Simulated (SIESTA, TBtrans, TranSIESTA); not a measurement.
# Green-function transport: Pd(111) with the stacking steps - - -

A study of how the conductance of Pd(111) with the stacking steps - - - changes with the level of theory. The current runs along the third cell vector; the first and last atoms are layers of the leads.

Program: SIESTA 5.4.2, TranSIESTA 5.4.2 and TBtrans 5.4.2. Level of theory: PBE, numerical atomic orbitals (DZP), PseudoDojo norm-conserving files converted to PSML; other levels are named step by step, in the first sound run; inputs show where later runs differ. Results are calculated unless marked as measured.

Report form: the programs' logs are mostly left out.

In doubt: a PseudoDojo file used here is known to give poor structures and forces, which bears on pressures, cells, forces and phonons.

## (1) The structure

The cell holds 15 atoms: 15 Pd. Its edges and angles: a = 2.786 Å, b = 2.786 Å, c = 34.121 Å, α = 90.0°, β = 90.0°, γ = 60.0°. Regions: left electrode layer, 3 atoms (3 Pd); scattering region, 9 atoms (9 Pd); right electrode layer, 3 atoms (3 Pd). The structure's axis is c.

As a file:

```xyz
15
Lattice="2.7860 0.0000 0.0000 1.3930 2.4127 0.0000 0.0000 0.0000 34.1214" Properties=species:S:1:pos:R:3 pbc="T T T"
Pd    0.0000    0.0000    1.1374
Pd    1.3930    0.8042    3.4121
Pd    2.7860    1.6085    5.6869
Pd    0.0000    0.0000    7.9617
Pd    1.3930    0.8042   10.2364
Pd    2.7860    1.6085   12.5112
Pd    1.3930    0.8042   14.7859
Pd    0.0000    0.0000   17.0607
Pd    2.7860    1.6085   19.3355
Pd    0.0000    0.0000   21.6102
Pd    1.3930    0.8042   23.8850
Pd    2.7860    1.6085   26.1597
Pd    0.0000    0.0000   28.4345
Pd    1.3930    0.8042   30.7093
Pd    2.7860    1.6085   32.9840
```

## (2) The electrode

First the electrode alone: a periodic run of one principal layer, saved for the self-energies. Its Fermi level is the reference for all that follows.

Contents of ELEC.fdf:

```
SystemLabel ELEC
NumberOfAtoms 3
NumberOfSpecies 1
%block ChemicalSpeciesLabel
  1 46 Pd
%endblock ChemicalSpeciesLabel
LatticeConstant 1.0 Ang
%block LatticeVectors
  2.786001 0.000000 0.000000
  1.393000 2.412747 0.000000
  0.000000 0.000000 6.824280
%endblock LatticeVectors
AtomicCoordinatesFormat Ang
%block AtomicCoordinatesAndAtomicSpecies
  0.000000 0.000000 1.137380 1
  1.393000 0.804249 3.412140 1
  2.786001 1.608498 5.686900 1
%endblock AtomicCoordinatesAndAtomicSpecies
XC.Functional GGA
XC.Authors PBE
PAO.BasisSize DZP
PAO.EnergyShift 0.01 Ry
PAO.SplitNorm 0.15
Mesh.Cutoff 300 Ry
ElectronicTemperature 300 K
Spin non-polarized
MaxSCFIterations 200
SCF.MustConverge true
SCF.DM.Tolerance 0.0001
SCF.H.Tolerance 0.001 eV
SCF.Mixer.Method Pulay
SCF.Mixer.Weight 0.05
SCF.Mixer.History 10
WriteMullikenPop 1
%block kgrid.MonkhorstPack
  10 0 0 0.0
  0 10 0 0.0
  0 0 14 0.0
%endblock kgrid.MonkhorstPack
Diag.ParallelOverK true
TS.HS.Save true
TS.DE.Save true
```

Command:

```bash
$ OMP_NUM_THREADS=1 mpirun -n 8 siesta ELEC.fdf > dzp.lead.out
```

The job ended after 13 s (8 MPI ranks of Arm Neoverse N1, shared host; peak memory 1.3 GiB).

Numbers from this step:

```yaml
free_energy: -11057.6030 eV
fermi_energy: -5.537 eV
orbitals: 57
largest_coupling_past_the_next_principal_layer: 0 eV
```

SIESTA lists orbital radii in bohr. The longest on the lead's atoms, 7.50 bohr, is 3.97 Å, so two such orbitals overlap up to 7.94 Å; the nearest atoms of layers two apart are 9.24 Å apart. The projectors of the pseudopotentials let the Hamiltonian reach a little farther than the overlap.

The open system couples each principal layer to its neighbours alone. The stored Hamiltonian has no element past the next layer.

## (3) The junction at zero bias, case PBE, DZP

This step: PBE, numerical atomic orbitals (DZP), PseudoDojo norm-conserving files converted to PSML; open system by non-equilibrium Green functions (TranSIESTA 5.4.2).

Now the junction itself. A periodic cycle gives a start, then the density is found from Green functions with open boundaries, summed on a complex contour that starts below the deepest valence shell.

Contents of DEV.fdf:

```
SystemLabel DEV
NumberOfAtoms 15
NumberOfSpecies 1
%block ChemicalSpeciesLabel
  1 46 Pd
%endblock ChemicalSpeciesLabel
LatticeConstant 1.0 Ang
%block LatticeVectors
  2.786001 0.000000 0.000000
  1.393000 2.412747 0.000000
  0.000000 0.000000 34.121401
%endblock LatticeVectors
AtomicCoordinatesFormat Ang
%block AtomicCoordinatesAndAtomicSpecies
  0.000000 0.000000 1.137380 1
  1.393000 0.804249 3.412140 1
  2.786001 1.608498 5.686900 1
  0.000000 0.000000 7.961660 1
  1.393000 0.804249 10.236420 1
  2.786001 1.608498 12.511180 1
  1.393000 0.804249 14.785940 1
  0.000000 0.000000 17.060700 1
  2.786001 1.608498 19.335461 1
  0.000000 0.000000 21.610221 1
  1.393000 0.804249 23.884981 1
  2.786001 1.608498 26.159741 1
  0.000000 0.000000 28.434501 1
  1.393000 0.804249 30.709261 1
  2.786001 1.608498 32.984021 1
%endblock AtomicCoordinatesAndAtomicSpecies
XC.Functional GGA
XC.Authors PBE
PAO.BasisSize DZP
PAO.EnergyShift 0.01 Ry
PAO.SplitNorm 0.15
Mesh.Cutoff 300 Ry
ElectronicTemperature 300 K
Spin non-polarized
MaxSCFIterations 200
SCF.MustConverge true
SCF.DM.Tolerance 0.002
SCF.H.Tolerance 0.03 eV
TS.SCF.DM.Tolerance 0.0001
TS.SCF.H.Tolerance 2.205e-04 Ry
SCF.Mixer.Method Pulay
SCF.Mixer.Weight 0.05
SCF.Mixer.History 10
WriteMullikenPop 1
%block kgrid.MonkhorstPack
  10 0 0 0.0
  0 10 0 0.0
  0 0 2 0.0
%endblock kgrid.MonkhorstPack
%block TS.Elecs
  Left
  Right
%endblock TS.Elecs
%block TS.Elec.Left
  HS ELEC.TSHS
  DM-init bulk
  chemical-potential Left
  semi-inf-direction -A3
  electrode-position 1
  bulk true
  Eta 0.0001 eV
  Out-of-core true
  tbt.Out-of-core false
%endblock TS.Elec.Left
%block TS.Elec.Right
  HS ELEC.TSHS
  DM-init bulk
  chemical-potential Right
  semi-inf-direction +A3
  electrode-position end -1
  bulk true
  Eta 0.0001 eV
  Out-of-core true
  tbt.Out-of-core false
%endblock TS.Elec.Right
%block TS.ChemPots
  Left
  Right
%endblock TS.ChemPots
%block TS.ChemPot.Left
  mu V/2
  contour.eq
    begin
      C-Left
      T-Left
    end
%endblock TS.ChemPot.Left
%block TS.Contour.C-Left
  part circle
  from -110.0 eV + V/2 to -10 kT + V/2
  points 40
  method g-legendre
%endblock TS.Contour.C-Left
%block TS.Contour.T-Left
  part tail
  from prev to inf
  points 10
  method g-fermi
%endblock TS.Contour.T-Left
%block TS.ChemPot.Right
  mu -V/2
  contour.eq
    begin
      C-Right
      T-Right
    end
%endblock TS.ChemPot.Right
%block TS.Contour.C-Right
  part circle
  from -110.0 eV - V/2 to -10 kT - V/2
  points 40
  method g-legendre
%endblock TS.Contour.C-Right
%block TS.Contour.T-Right
  part tail
  from prev to inf
  points 10
  method g-fermi
%endblock TS.Contour.T-Right
TS.Elecs.Neglect.Principal true
TS.Contours.Eq.Pole 2.5 eV
%block TS.Contours.nEq
  neq
%endblock TS.Contours.nEq
%block TS.Contour.nEq.neq
  part line
  from -|V|/2 - 5 kT to |V|/2 + 5 kT
  delta 0.02 eV
  method mid-rule
%endblock TS.Contour.nEq.neq
Diag.ParallelOverK true
SaveElectrostaticPotential true
DM.UseSaveDM true
SolutionMethod transiesta
TS.Voltage 0 eV
TS.SCF.dQ.Converge false
TS.Contours.nEq.Eta 0.005 eV
```

Command:

```bash
$ OMP_NUM_THREADS=1 mpirun -n 8 siesta DEV.fdf > dzp.scf0.out
```

Run time: 3.9 min. Hardware: 8 MPI ranks; peak memory 1.7 GiB.

Numbers from this step:

```
orbitals                         : 285
excess charge of the open region : 5.61e-4 e
```

The open region is not held to a fixed charge; it ends 5.6e-4 electron over neutrality, which is small.

## (4) T(E) at 0 V, case PBE, DZP

This step: PBE, numerical atomic orbitals (DZP), PseudoDojo norm-conserving files converted to PSML; open system by non-equilibrium Green functions (TBtrans 5.4.2).

With the Hamiltonian fixed, the transmission follows on an energy grid along the real axis; no further self-consistency is needed.

Contents of TBT.fdf:

```
TS.Voltage 0 eV
%block TBT.k
  18 0 0 0.0
  0 18 0 0.0
  0 0 1 0.0
%endblock TBT.k
%block TBT.Contour.line
  from -1.02 eV to 1.02 eV
  delta 0.04 eV
  method mid-rule
%endblock TBT.Contour.line
TBT.T.Bulk true
TBT.DOS.Gf true
TBT.T.Eig 0
TBT.Elecs.Eta 0.0001 eV
%include DEV.fdf
```

Command:

```bash
$ OMP_NUM_THREADS=1 mpirun -n 8 tbtrans TBT.fdf > dzp.tbt0.out
```

It took 59 s on 8 MPI ranks; peak memory 0.34 GiB.

This step gave:

```yaml
transmission_at_the_fermi_level: 0.8623
open_channels_of_the_lead: 1.390
conductance: 0.8649 G₀
conductance_per_area: 9.97e14 S/m²
thermopower: 31.43 μV/K
```

One spin. Table of transmission by energy, zero at the Fermi level:

energy (eV), transmission and a bar from the least value:
```
   -1.000       1.33 #######################
   -0.920       1.36 ########################
   -0.880       1.36 ########################
   -0.800       1.44 ##########################
   -0.720       1.57 ##############################
   -0.680       1.58 ##############################
   -0.640       1.49 ############################
   -0.600       1.54 #############################
   -0.520       1.48 ###########################
   -0.440       1.52 ############################
   -0.360       1.53 #############################
   -0.320       1.45 ###########################
   -0.240       1.50 ############################
   -0.160       1.42 ##########################
   -0.120       1.25 #####################
   -0.040       1.02 ###############
    0.000       0.86 ###########
    0.040       0.67 ######
    0.120       0.56 ###
    0.160       0.49 #
    0.240       0.44 
    0.320       0.46 #
    0.360       0.46 #
    0.440       0.47 #
    0.520       0.48 #
    0.600       0.49 #
    0.640       0.50 ##
    0.720       0.50 ##
    0.800       0.51 ##
    0.880       0.51 ##
    0.920       0.52 ##
    1.000       0.53 ###
```

At the mean Fermi level; k in fractions of b1, b2. Transmission by k, the first 40 of 164 rows:

```csv
k1,k2,weight,t
-0.4444,8.33e-17,0.006173,1.48
-0.3889,5.08e-17,0.006173,1.559
-0.3333,7.38e-17,0.006173,1.89
-0.2778,3.88e-17,0.006173,1.944
-0.2222,4.16e-17,0.006173,1.787
-0.1667,3.69e-17,0.006173,1.304
-0.1111,2.08e-17,0.006173,0.9906
-0.05556,1.04e-17,0.006173,0.9805
0,0,0.003086,0.9999
0.5,-8.04e-17,0.003086,1.66
-0.4444,0.05556,0.006173,0.65
-0.3889,0.05556,0.006173,0.7607
-0.3333,0.05556,0.006173,0.00881
-0.2778,0.05556,0.006173,1.126
-0.2222,0.05556,0.006173,0.7434
-0.1667,0.05556,0.006173,0.9939
-0.1111,0.05556,0.006173,0.9949
-0.05556,0.05556,0.006173,0.9992
0,0.05556,0.006173,0.9805
0.05556,0.05556,0.006173,0.9805
0.1111,0.05556,0.006173,0.9992
0.1667,0.05556,0.006173,0.995
0.2222,0.05556,0.006173,0.994
0.2778,0.05556,0.006173,0.7437
0.3333,0.05556,0.006173,1.126
0.3889,0.05556,0.006173,0.008619
0.4444,0.05556,0.006173,0.7609
0.5,0.05556,0.006173,0.652
-0.4444,0.1111,0.006173,0.9823
-0.3889,0.1111,0.006173,0.2804
-0.3333,0.1111,0.006173,0.6308
-0.2778,0.1111,0.006173,0.2197
-0.2222,0.1111,0.006173,0.7718
-0.1667,0.1111,0.006173,0.965
-0.1111,0.1111,0.006173,0.9998
-0.05556,0.1111,0.006173,0.9949
0,0.1111,0.006173,0.9906
0.05556,0.1111,0.006173,0.9992
0.1111,0.1111,0.006173,0.9906
0.1667,0.1111,0.006173,0.9949
```

Mulliken DOS an atom, one spin over height of the atomic layer and energy from the Fermi level.

Ten even steps from '0' (0.08 states/eV) to '9' (1.62 states/eV), each cell a mean:
```
000000000
000000000
000000000
000000000
000000000
000000000
000000000
000000000
110000111
445555444
565555655
989999889
999999999
877777778
666776666
565555655
345445434
555555545
555555555
445555545
444444444
544444455
```
Columns: height of the atomic layer (Å) from 7.96 to 26.2; rows upwards: energy from the Fermi level (eV) from -1 to 1.

One spin. Open channels of the lead against energy, zero at the Fermi level:

```csv
energy (eV),open channels of the lead
-1.000,1.87
-0.920,1.76
-0.880,1.72
-0.800,1.79
-0.720,1.91
-0.640,1.89
-0.600,1.87
-0.520,1.74
-0.440,1.89
-0.360,1.93
-0.320,1.91
-0.240,2.02
-0.160,2.03
-0.120,1.94
-0.040,1.58
0.000,1.39
0.040,1.15
0.120,0.910
0.160,0.872
0.240,0.614
0.320,0.484
0.360,0.484
0.440,0.521
0.520,0.521
0.600,0.521
0.640,0.521
0.720,0.521
0.800,0.577
0.880,0.577
0.920,0.577
1.000,0.577
```

One spin; device region. Density of states, device against energy, zero at the Fermi level; read off at these points:

```csv
energy (eV),"density of states, device (states/eV)"
-1.000,7.24
-0.960,7.20
-0.880,6.84
-0.840,7.65
-0.800,7.24
-0.720,8.21
-0.680,9.02
-0.640,9.21
-0.560,6.78
-0.520,6.59
-0.440,8.04
-0.400,9.58
-0.360,9.96
-0.280,9.75
-0.240,11.1
-0.200,13.0
-0.120,13.7
-0.080,16.7
-0.040,12.3
0.000,10.6
0.040,8.67
0.080,8.08
0.120,6.22
0.160,9.39
0.200,2.92
0.240,2.04
0.280,1.05
0.360,1.20
0.400,1.29
0.440,1.83
0.520,1.49
0.560,1.10
0.640,0.815
0.680,0.758
0.720,0.721
0.800,0.750
0.840,0.773
0.880,0.786
0.960,0.787
1.000,0.770
```

The conductance is 0.865 G0. By hand: With G0 = 2e²/h = 77.48 µS, G = 0.865 × 77.48 µS = 67.0 µS, a resistance of 14.9 kΩ a cell. Mott's formula S = −(π²k²T/3e) d ln T/dE has the factor 7.33 µV/K × eV at 300 K; T(−0.05 eV) = 1.079 and T(+0.05 eV) = 0.6555 give a slope of -4.98 per eV and S ≈ 36.5 µV/K, against 31.4 from the full integral. Per area that is a resistance of 0.00100 Ω µm², or 0.376 fΩ m² once the contact resistance of the lead's 1.383 channels (thermal mean) is taken off.

## (5) The junction at zero bias, case basis DZ

This step: PBE, numerical atomic orbitals (DZ), PseudoDojo norm-conserving files converted to PSML; open system by non-equilibrium Green functions (TranSIESTA 5.4.2).

Changed here: basis DZ. A smaller basis is cheaper as a rule and a larger one more complete; the conductance shows what that is worth. The electrode was run again at this level first.

DEV.fdf, as its differences from that of step 3:

```diff
@@ -32,3 +32,3 @@
 XC.Authors PBE
-PAO.BasisSize DZP
+PAO.BasisSize DZ
 PAO.EnergyShift 0.01 Ry
```

Command:

```bash
$ OMP_NUM_THREADS=1 mpirun -n 8 siesta DEV.fdf > dz.scf0.out
```

It took 1.7 min on 8 MPI ranks; peak memory 1.5 GiB.

The open region is not held to a fixed charge; it ends 4.7e-4 electron over neutrality, which is small.

## (6) Transmission at zero bias, case basis DZ

This step: PBE, numerical atomic orbitals (DZ), PseudoDojo norm-conserving files converted to PSML; open system by non-equilibrium Green functions (TBtrans 5.4.2).

TBT.fdf is that of step 4.

Command:

```bash
$ OMP_NUM_THREADS=1 mpirun -n 8 tbtrans TBT.fdf > dz.tbt0.out
```

It took 36 s on 8 MPI ranks; peak memory 0.31 GiB.

One spin. Table of transmission by energy, zero at the Fermi level:

energy (eV), transmission and a bar from the least value:
```
   -1.000       1.47 ########################
   -0.960       1.49 #########################
   -0.880       1.50 #########################
   -0.840       1.51 #########################
   -0.800       1.56 ###########################
   -0.720       1.70 ##############################
   -0.680       1.69 ##############################
   -0.640       1.63 ############################
   -0.560       1.60 ############################
   -0.520       1.58 ###########################
   -0.440       1.56 ###########################
   -0.400       1.62 ############################
   -0.360       1.56 ###########################
   -0.280       1.61 ############################
   -0.240       1.51 ##########################
   -0.200       1.55 ##########################
   -0.120       1.22 ###################
   -0.080       1.23 ###################
   -0.040       1.00 ##############
    0.000       0.84 ##########
    0.040       0.68 ######
    0.080       0.58 ####
    0.120       0.54 ###
    0.200       0.43 
    0.240       0.43 
    0.280       0.44 
    0.360       0.46 #
    0.400       0.47 #
    0.440       0.48 #
    0.520       0.49 ##
    0.560       0.50 ##
    0.640       0.50 ##
    0.680       0.50 ##
    0.720       0.50 ##
    0.800       0.51 ##
    0.840       0.51 ##
    0.880       0.51 ##
    0.960       0.52 ##
    1.000       0.52 ##
```

The conductance is 0.849 G0, 1.9 % under that of the case PBE, DZP. Per area that is a resistance of 0.00102 Ω µm², or 0.397 fΩ m² once the contact resistance of the lead's 1.388 channels (thermal mean) is taken off.

## (7) Self-consistent junction, 0 V, case basis TZP, energy shift 0.002 Ry

This step: PBE, numerical atomic orbitals (TZP), PseudoDojo norm-conserving files converted to PSML; open system by non-equilibrium Green functions (TranSIESTA 5.4.2).

Changed here: basis TZP, energy shift 0.002 Ry. A smaller basis is cheaper as a rule and a larger one more complete; the conductance shows what that is worth. The electrode was run again at this level first.

DEV.fdf, as its differences from that of step 5:

```diff
@@ -32,4 +32,4 @@
 XC.Authors PBE
-PAO.BasisSize DZ
-PAO.EnergyShift 0.01 Ry
+PAO.BasisSize TZP
+PAO.EnergyShift 0.002 Ry
 PAO.SplitNorm 0.15
```

Command:

```bash
$ OMP_NUM_THREADS=1 mpirun -n 8 siesta DEV.fdf > long.scf0.out
```

The job ended after 32 min (8 MPI ranks; peak memory 2.5 GiB).

The open region is not held to a fixed charge; it ends 9.5e-4 electron over neutrality, which is small.

## (8) Transmission at zero bias, case basis TZP, energy shift 0.002 Ry

This step: PBE, numerical atomic orbitals (TZP), PseudoDojo norm-conserving files converted to PSML; open system by non-equilibrium Green functions (TBtrans 5.4.2).

TBT.fdf is that of step 6.

Command:

```bash
$ OMP_NUM_THREADS=1 mpirun -n 8 tbtrans TBT.fdf > long.tbt0.out
```

Elapsed: 2 min, on 8 MPI ranks; peak memory 0.45 GiB.

One spin. Table of transmission by energy, zero at the Fermi level:

energy (eV), transmission and a bar from the least value:
```
   -1.000       1.33 #######################
   -0.920       1.34 #######################
   -0.800       1.39 ########################
   -0.720       1.55 #############################
   -0.680       1.60 ##############################
   -0.600       1.55 #############################
   -0.520       1.48 ###########################
   -0.440       1.50 ###########################
   -0.320       1.44 ##########################
   -0.280       1.55 #############################
   -0.240       1.47 ##########################
   -0.160       1.42 #########################
   -0.040       1.03 ###############
    0.000       0.86 ###########
    0.040       0.67 ######
    0.160       0.49 #
    0.240       0.44 
    0.320       0.46 #
    0.440       0.47 #
    0.520       0.48 #
    0.600       0.49 #
    0.720       0.50 ##
    0.800       0.50 ##
    0.920       0.52 ##
    1.000       0.53 ###
```

The conductance is 0.863 G0, within 0.5 % of that of the case PBE, DZP. Per area that is a resistance of 0.00101 Ω µm², or 0.377 fΩ m² once the contact resistance of the lead's 1.380 channels (thermal mean) is taken off.

## (9) The junction at zero bias, case two zetas on s and p semicore shells

This step: PBE, numerical atomic orbitals (DZP), PseudoDojo norm-conserving files converted to PSML; open system by non-equilibrium Green functions (TranSIESTA 5.4.2).

Changed here: two zetas on s and p semicore shells. A second zeta on the semicore shells lowers the energy and can shift d bands. The electrode was run again at this level first.

DEV.fdf, as its differences from that of step 7:

```diff
@@ -32,4 +32,4 @@
 XC.Authors PBE
-PAO.BasisSize TZP
-PAO.EnergyShift 0.002 Ry
+PAO.BasisSize DZP
+PAO.EnergyShift 0.01 Ry
 PAO.SplitNorm 0.15
@@ -48,2 +48,13 @@
 WriteMullikenPop 1
+%block PAO.Basis
+Pd 4
+  n=4 0 2
+    0.0 0.0
+  n=5 0 2 P 1
+    0.0 0.0
+  n=4 1 2
+    0.0 0.0
+  n=4 2 2
+    0.0 0.0
+%endblock PAO.Basis
 %block kgrid.MonkhorstPack
```

Command:

```bash
$ OMP_NUM_THREADS=1 mpirun -n 8 siesta DEV.fdf > semicore.scf0.out
```

Elapsed: 5.5 min, on 8 MPI ranks; peak memory 1.7 GiB.

The open region is not held to a fixed charge; it ends 0.0010 electron over neutrality, which is small.

(Part 1 of 2 ends here.)

[Logs are printed without paths, hosts, clocks, repeated set-up lines and the standing remarks that a program may print on its own settings, such as how far it seeks lower states.]

[Hosts, paths, dates, database ids (printed as entryN), source tags and the programs' standing remarks are cut or masked in the printed files.]
